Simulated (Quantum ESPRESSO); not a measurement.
# Tuning the work function of Rh(111), part 5 of 8

Aim: how a monolayer of each of several elements shifts the work function of Rh(111).

Quantum ESPRESSO 7.5; plane-wave DFT, PBE, GBRV ultrasoft pseudopotentials.

So far. Step 7 (Self-consistent run, C overlayer): Inside the slab this potential holds the local part of the pseudopotentials, which can be repulsive at the nuclei; only its value in the vacuum has a meaning of its own. Step 8 (Projected density of states, C overlayer): The atomic orbitals miss 0.1 % of the occupied states; for empty states the projections can miss much more.

### 9. Relaxing the ions, N overlayer

System of this step: Rh(111), 5 layers, one monolayer of N on fcc sites. The cell holds 6 atoms: 5 Rh and 1 N. Cell: a = 2.687 Å, b = 2.687 Å, c = 27.776 Å, α = 90.0°, β = 90.0°, γ = 60.0°. It derives from Rh. Vacuum lies along c.

File N.relax.in:

```
&control
  prefix = 'N.relax'
  outdir = './out'
  pseudo_dir = './pseudo'
  nstep = 40
  forc_conv_thr = 0.001
  calculation = 'relax'
/
&system
  ibrav = 0
  nat = 6
  ntyp = 2
  ecutwfc = 40
  ecutrho = 200
  occupations = 'smearing'
  smearing = 'mv'
  degauss = 0.02
/
&electrons
  conv_thr = 1e-07
  mixing_beta = 0.4
  electron_maxstep = 120
  mixing_mode = 'local-TF'
/
&ions
/
ATOMIC_SPECIES
  Rh  102.9055  rh_pbe_v1.4.uspp.F.UPF
  N   14.0070  n_pbe_v1.2.uspp.F.UPF
CELL_PARAMETERS angstrom
  2.68700576850888 0.00000000000000 0.00000000000000
  1.34350288425444 2.32701525564402 0.00000000000000
  0.00000000000000 0.00000000000000 27.77572409168231
ATOMIC_POSITIONS crystal
  Rh  0.666666666700 0.666666666700 0.298822092724 0 0 0
  Rh  0.000000000000 0.000000000000 0.377809449298 0 0 0
  Rh  0.333333333300 0.333333333300 0.456796805871 0 0 0
  Rh  0.666666666700 0.666666666700 0.535784162445
  Rh  0.000000000000 0.000000000000 0.614771519019
  N   0.333333333333 0.333333333333 0.667318551946
K_POINTS automatic
  12 12 1 0 0 0
```

Launch:

```
$ OMP_NUM_THREADS=1 mpirun -n 4 pw.x -nk 4 -in N.relax.in > N.relax.out
```

The log of the run:

```text
[banner, memory and clock lines left out]
Program PWSCF v.7.5 starts
[...]
Message from routine setup:
[...]
number of electrons       =        80.00
     number of Kohn-Sham states=           48
     kinetic-energy cutoff     =      40.0000  Ry
     charge density cutoff     =     200.0000  Ry
[...]
number of k points=    19  Marzari-Vanderbilt smearing, width (Ry)=  0.0200
[...]
Dense  grid:    56109 G-vectors     FFT dimensions: (  24,  24, 240)
[...]
negative rho (up, down):  3.023E-01 0.000E+00
     Starting wfcs are   64 randomized atomic wfcs
[...]
negative rho (up, down):  3.153E-01 0.000E+00
[...]
estimated scf accuracy    <     353.55544215 Ry
[...]
negative rho (up, down):  3.178E-01 0.000E+00
[...]
estimated scf accuracy    <      72.34974439 Ry
[...]
negative rho (up, down):  3.192E-01 0.000E+00
[...]
estimated scf accuracy    <      10.15691975 Ry
[...]
negative rho (up, down):  3.207E-01 0.000E+00
[...]
estimated scf accuracy    <       1.65523950 Ry
[...]
negative rho (up, down):  3.231E-01 0.000E+00
[...]
estimated scf accuracy    <       0.92645646 Ry
[...]
negative rho (up, down):  3.267E-01 0.000E+00
[...]
estimated scf accuracy    <       2.29137233 Ry
[...]
negative rho (up, down):  3.263E-01 0.000E+00
[...]
estimated scf accuracy    <       0.68048722 Ry
[...]
negative rho (up, down):  3.247E-01 0.000E+00
[...]
estimated scf accuracy    <       0.20308300 Ry
[...]
negative rho (up, down):  3.226E-01 0.000E+00
[...]
estimated scf accuracy    <       0.08307408 Ry
[...]
negative rho (up, down):  3.180E-01 0.000E+00
[...]
estimated scf accuracy    <       0.12866244 Ry
[...]
negative rho (up, down):  3.127E-01 0.000E+00
[...]
estimated scf accuracy    <       0.06336528 Ry
[...]
negative rho (up, down):  3.112E-01 0.000E+00
[...]
estimated scf accuracy    <       0.28206533 Ry
[...]
negative rho (up, down):  3.099E-01 0.000E+00
[...]
estimated scf accuracy    <       0.05265071 Ry
[...]
negative rho (up, down):  3.122E-01 0.000E+00
[...]
estimated scf accuracy    <       0.00321309 Ry
[...]
negative rho (up, down):  3.128E-01 0.000E+00
[...]
estimated scf accuracy    <       0.00170262 Ry
[...]
negative rho (up, down):  3.129E-01 0.000E+00
[...]
estimated scf accuracy    <       0.00141210 Ry
[...]
negative rho (up, down):  3.129E-01 0.000E+00
[...]
estimated scf accuracy    <       0.00068964 Ry
[...]
negative rho (up, down):  3.133E-01 0.000E+00
[...]
estimated scf accuracy    <       0.00088982 Ry
[...]
negative rho (up, down):  3.134E-01 0.000E+00
[...]
estimated scf accuracy    <       0.00028511 Ry
[...]
negative rho (up, down):  3.128E-01 0.000E+00
[...]
estimated scf accuracy    <       0.00010782 Ry
[...]
negative rho (up, down):  3.115E-01 0.000E+00
[...]
estimated scf accuracy    <       0.00003515 Ry
[...]
negative rho (up, down):  3.114E-01 0.000E+00
[...]
estimated scf accuracy    <       0.00001161 Ry
[...]
negative rho (up, down):  3.106E-01 0.000E+00
[...]
estimated scf accuracy    <       0.00000560 Ry
[...]
negative rho (up, down):  3.106E-01 0.000E+00
[...]
estimated scf accuracy    <       0.00000067 Ry
[...]
negative rho (up, down):  3.105E-01 0.000E+00
[...]
estimated scf accuracy    <       0.00000034 Ry
[...]
negative rho (up, down):  3.105E-01 0.000E+00
[...]
estimated scf accuracy    <       0.00000015 Ry
[...]
negative rho (up, down):  3.105E-01 0.000E+00
[...]
the Fermi energy is     5.3234 ev
!    total energy              =    -875.90179999 Ry
     estimated scf accuracy    <       0.00000004 Ry
     smearing contrib. (-TS)   =       0.00012163 Ry
     internal energy E=F+TS    =    -875.90192162 Ry
[...]
one-electron contribution =  -10828.88697107 Ry
     hartree contribution      =    5441.09798819 Ry
     xc contribution           =    -154.75822917 Ry
     ewald contribution        =    4666.64529043 Ry
     convergence has been achieved in  27 iterations
     negative rho (up, down):  3.105E-01 0.000E+00
[...]
Total force =     0.216168     Total SCF correction =     0.001034
[...]
negative rho (up, down):  3.093E-01 0.000E+00
[...]
negative rho (up, down):  3.103E-01 0.000E+00
[...]
estimated scf accuracy    <       0.91394240 Ry
[...]
negative rho (up, down):  3.110E-01 0.000E+00
[...]
estimated scf accuracy    <       0.34338569 Ry
[...]
negative rho (up, down):  3.121E-01 0.000E+00
[...]
estimated scf accuracy    <       0.05797553 Ry
[...]
negative rho (up, down):  3.128E-01 0.000E+00
[...]
estimated scf accuracy    <       0.00838255 Ry
[...]
negative rho (up, down):  3.142E-01 0.000E+00
[...]
estimated scf accuracy    <       0.00392985 Ry
[...]
negative rho (up, down):  3.144E-01 0.000E+00
[...]
estimated scf accuracy    <       0.00067001 Ry
[...]
negative rho (up, down):  3.142E-01 0.000E+00
[...]
estimated scf accuracy    <       0.00045045 Ry
[...]
negative rho (up, down):  3.137E-01 0.000E+00
[...]
estimated scf accuracy    <       0.00009826 Ry
[...]
negative rho (up, down):  3.129E-01 0.000E+00
[...]
estimated scf accuracy    <       0.00005177 Ry
[...]
negative rho (up, down):  3.125E-01 0.000E+00
[...]
estimated scf accuracy    <       0.00006194 Ry
[...]
negative rho (up, down):  3.119E-01 0.000E+00
[...]
estimated scf accuracy    <       0.00005021 Ry
[...]
negative rho (up, down):  3.109E-01 0.000E+00
[...]
estimated scf accuracy    <       0.00003065 Ry
[...]
negative rho (up, down):  3.107E-01 0.000E+00
[...]
estimated scf accuracy    <       0.00000405 Ry
[...]
negative rho (up, down):  3.104E-01 0.000E+00
[...]
estimated scf accuracy    <       0.00000149 Ry
[...]
negative rho (up, down):  3.103E-01 0.000E+00
[...]
estimated scf accuracy    <       0.00000063 Ry
[...]
negative rho (up, down):  3.103E-01 0.000E+00
[...]
estimated scf accuracy    <       0.00000017 Ry
[...]
negative rho (up, down):  3.103E-01 0.000E+00
[...]
estimated scf accuracy    <       0.00000021 Ry
[...]
negative rho (up, down):  3.103E-01 0.000E+00
[...]
the Fermi energy is     5.2601 ev
!    total energy              =    -875.93626529 Ry
     estimated scf accuracy    <       0.00000004 Ry
     smearing contrib. (-TS)   =       0.00072022 Ry
[...]
estimated scf accuracy    <       0.00000065 Ry
[...]
negative rho (up, down):  3.090E-01 0.000E+00
[...]
estimated scf accuracy    <       0.00000013 Ry
[...]
negative rho (up, down):  3.090E-01 0.000E+00
[...]
estimated scf accuracy    <       0.00000007 Ry
[...]
negative rho (up, down):  3.090E-01 0.000E+00
[...]
the Fermi energy is     5.3050 ev
!    total energy              =    -875.94135701 Ry
     estimated scf accuracy    <       0.00000004 Ry
     smearing contrib. (-TS)   =       0.00045682 Ry
     internal energy E=F+TS    =    -875.94181383 Ry
[...]
one-electron contribution =  -10733.27248088 Ry
     hartree contribution      =    5393.19648819 Ry
     xc contribution           =    -154.93392485 Ry
     ewald contribution        =    4619.06810372 Ry
     convergence has been achieved in  16 iterations
     negative rho (up, down):  3.090E-01 0.000E+00
[...]
Total force =     0.018311     Total SCF correction =     0.000733
[...]
negative rho (up, down):  3.082E-01 0.000E+00
[...]
negative rho (up, down):  3.082E-01 0.000E+00
[...]
estimated scf accuracy    <       0.00844890 Ry
[...]
negative rho (up, down):  3.082E-01 0.000E+00
[...]
estimated scf accuracy    <       0.00406811 Ry
[...]
negative rho (up, down):  3.082E-01 0.000E+00
[...]
estimated scf accuracy    <       0.00070353 Ry
[...]
negative rho (up, down):  3.082E-01 0.000E+00
[...]
estimated scf accuracy    <       0.00028718 Ry
[...]
negative rho (up, down):  3.082E-01 0.000E+00
[...]
estimated scf accuracy    <       0.00005986 Ry
[...]
negative rho (up, down):  3.082E-01 0.000E+00
[...]
estimated scf accuracy    <       0.00000272 Ry
[...]
negative rho (up, down):  3.082E-01 0.000E+00
[...]
estimated scf accuracy    <       0.00000138 Ry
[...]
negative rho (up, down):  3.082E-01 0.000E+00
[...]
estimated scf accuracy    <       0.00000021 Ry
[...]
negative rho (up, down):  3.082E-01 0.000E+00
[...]
estimated scf accuracy    <       0.00000007 Ry
[...]
negative rho (up, down):  3.082E-01 0.000E+00
[...]
estimated scf accuracy    <       0.00000002 Ry
[...]
negative rho (up, down):  3.082E-01 0.000E+00
[...]
the Fermi energy is     5.2820 ev
!    total energy              =    -875.94163630 Ry
     estimated scf accuracy    <          3.3E-09 Ry
     smearing contrib. (-TS)   =       0.00062533 Ry
     internal energy E=F+TS    =    -875.94226163 Ry
[...]
one-electron contribution =  -10735.69590780 Ry
     hartree contribution      =    5394.35412227 Ry
     xc contribution           =    -154.91770077 Ry
     ewald contribution        =    4620.31722468 Ry
     convergence has been achieved in  11 iterations
     negative rho (up, down):  3.082E-01 0.000E+00
[...]
Total force =     0.007245     Total SCF correction =     0.000338
[...]
negative rho (up, down):  3.082E-01 0.000E+00
[...]
negative rho (up, down):  3.082E-01 0.000E+00
[...]
estimated scf accuracy    <       0.00253939 Ry
[...]
negative rho (up, down):  3.082E-01 0.000E+00
[...]
estimated scf accuracy    <       0.00052093 Ry
[...]
negative rho (up, down):  3.082E-01 0.000E+00
[...]
estimated scf accuracy    <       0.00022084 Ry
[...]
negative rho (up, down):  3.082E-01 0.000E+00
[...]
estimated scf accuracy    <       0.00007016 Ry
[...]
negative rho (up, down):  3.082E-01 0.000E+00
[...]
estimated scf accuracy    <       0.00000602 Ry
[...]
negative rho (up, down):  3.082E-01 0.000E+00
[...]
estimated scf accuracy    <       0.00000059 Ry
[...]
negative rho (up, down):  3.082E-01 0.000E+00
[...]
estimated scf accuracy    <       0.00000042 Ry
[...]
negative rho (up, down):  3.082E-01 0.000E+00
[...]
estimated scf accuracy    <       0.00000013 Ry
[...]
negative rho (up, down):  3.082E-01 0.000E+00
[...]
estimated scf accuracy    <       0.00000004 Ry
[...]
negative rho (up, down):  3.082E-01 0.000E+00
[...]
estimated scf accuracy    <       0.00000002 Ry
[...]
negative rho (up, down):  3.082E-01 0.000E+00
[...]
estimated scf accuracy    <       0.00000001 Ry
[...]
negative rho (up, down):  3.082E-01 0.000E+00
[...]
estimated scf accuracy    <          7.7E-09 Ry
[...]
negative rho (up, down):  3.082E-01 0.000E+00
[...]
estimated scf accuracy    <          5.6E-09 Ry
[...]
negative rho (up, down):  3.082E-01 0.000E+00
[...]
the Fermi energy is     5.2746 ev
!    total energy              =    -875.94169840 Ry
     estimated scf accuracy    <          8.5E-10 Ry
     smearing contrib. (-TS)   =       0.00069105 Ry
     internal energy E=F+TS    =    -875.94238945 Ry
[...]
one-electron contribution =  -10732.39680157 Ry
     hartree contribution      =    5392.69019760 Ry
     xc contribution           =    -154.91093818 Ry
     ewald contribution        =    4618.67515269 Ry
     convergence has been achieved in  14 iterations
     negative rho (up, down):  3.082E-01 0.000E+00
[...]
Total force =     0.006189     Total SCF correction =     0.000183
[...]
negative rho (up, down):  3.081E-01 0.000E+00
[...]
negative rho (up, down):  3.081E-01 0.000E+00
[...]
estimated scf accuracy    <       0.02132900 Ry
[...]
negative rho (up, down):  3.082E-01 0.000E+00
[...]
estimated scf accuracy    <       0.00101115 Ry
[...]
negative rho (up, down):  3.082E-01 0.000E+00
[...]
the Fermi energy is     5.2688 ev
!    total energy              =    -875.94179213 Ry
     estimated scf accuracy    <          4.9E-10 Ry
     smearing contrib. (-TS)   =       0.00075283 Ry
     internal energy E=F+TS    =    -875.94254496 Ry
[...]
one-electron contribution =  -10721.56503798 Ry
     hartree contribution      =    5387.26689313 Ry
     xc contribution           =    -154.90299048 Ry
     ewald contribution        =    4613.25859037 Ry
     convergence has been achieved in  16 iterations
     negative rho (up, down):  3.081E-01 0.000E+00
[...]
Total force =     0.007690     Total SCF correction =     0.000098
[...]
negative rho (up, down):  3.091E-01 0.000E+00
[...]
negative rho (up, down):  3.092E-01 0.000E+00
[...]
estimated scf accuracy    <       0.04004316 Ry
[...]
negative rho (up, down):  3.093E-01 0.000E+00
[...]
estimated scf accuracy    <       0.00077587 Ry
[...]
negative rho (up, down):  3.093E-01 0.000E+00
[...]
estimated scf accuracy    <       0.00087205 Ry
[...]
negative rho (up, down):  3.094E-01 0.000E+00
[...]
estimated scf accuracy    <       0.00028430 Ry
[...]
negative rho (up, down):  3.094E-01 0.000E+00
[...]
estimated scf accuracy    <       0.00003176 Ry
[...]
negative rho (up, down):  3.094E-01 0.000E+00
[...]
estimated scf accuracy    <       0.00000625 Ry
[...]
negative rho (up, down):  3.094E-01 0.000E+00
[...]
estimated scf accuracy    <       0.00000440 Ry
[...]
negative rho (up, down):  3.094E-01 0.000E+00
[...]
estimated scf accuracy    <       0.00000081 Ry
[...]
negative rho (up, down):  3.093E-01 0.000E+00
[...]
estimated scf accuracy    <       0.00000048 Ry
[...]
negative rho (up, down):  3.093E-01 0.000E+00
[...]
estimated scf accuracy    <       0.00000035 Ry
[...]
negative rho (up, down):  3.092E-01 0.000E+00
[...]
estimated scf accuracy    <       0.00000024 Ry
[...]
negative rho (up, down):  3.092E-01 0.000E+00
[...]
estimated scf accuracy    <       0.00000010 Ry
[...]
negative rho (up, down):  3.092E-01 0.000E+00
[...]
estimated scf accuracy    <       0.00000002 Ry
[...]
negative rho (up, down):  3.092E-01 0.000E+00
[...]
estimated scf accuracy    <       0.00000001 Ry
[...]
negative rho (up, down):  3.092E-01 0.000E+00
[...]
estimated scf accuracy    <          3.9E-09 Ry
[...]
negative rho (up, down):  3.092E-01 0.000E+00
[...]
```

It took 8.9 min on 4 MPI ranks of Arm Neoverse V1, shared host; peak memory 0.66 GiB.

Relaxation path:

```
step  energy less that of the first step (eV)  largest force (eV/Å)
   1                                   0.0000                4.4041
   2                                  -0.4689                1.8478
   3                                  -0.5382                0.3909
   4                                  -0.5420                0.1663
   5                                  -0.5428                0.1250
   6                                  -0.5441                0.1961
   7                                  -0.5456                0.2197
   8                                  -0.5477                0.2004
   9                                  -0.5496                0.1083
  10                                  -0.5500                0.0359
  11                                  -0.5500                0.0205
```

The atoms that moved most (Å):

```
atom     dx     dy      dz  length
 Rh5  0.000  0.000   0.209   0.209
  N6  0.000  0.000  -0.036   0.036
 Rh4  0.000  0.000   0.017   0.017
```

Final coordinates:

```cif
data_structure
_symmetry_space_group_name_H-M 'P 1'
_symmetry_Int_Tables_number 1
_cell_length_a 2.6870
_cell_length_b 2.6870
_cell_length_c 27.7757
_cell_angle_alpha 90.000
_cell_angle_beta 90.000
_cell_angle_gamma 60.000
_cell_volume 173.67
loop_
_atom_site_label
_atom_site_type_symbol
_atom_site_fract_x
_atom_site_fract_y
_atom_site_fract_z
_atom_site_occupancy
Rh1 Rh 0.66667 0.66667 0.29882 1
Rh2 Rh 0.00000 0.00000 0.37781 1
Rh3 Rh 0.33333 0.33333 0.45680 1
Rh4 Rh 0.66667 0.66667 0.53641 1
Rh5 Rh 0.00000 0.00000 0.62231 1
N6 N 0.33333 0.33333 0.66604 1
```

The relaxation lowers the energy by 92 meV an atom. On the free atoms the largest force ends at 0.020 eV/Å.

Numbers from this step:

* free energy: -11917.8011 eV
* Fermi energy: 5.274 eV

(Part 5 of 8 ends here.)

[Logs are printed without paths, hosts, clocks, repeated set-up lines and the standing remarks that a program may print on its own settings, such as how far it seeks lower states.]

[Hosts, paths, dates, database ids (printed as entryN), source tags and the programs' standing remarks are cut or masked in the printed files.]

[Maps of the electrostatic potential energy from the unnamed code leave out the sawtooth potential of an applied field or a dipole correction, so their vacuum need not be flat; planar profiles and work functions include it.]
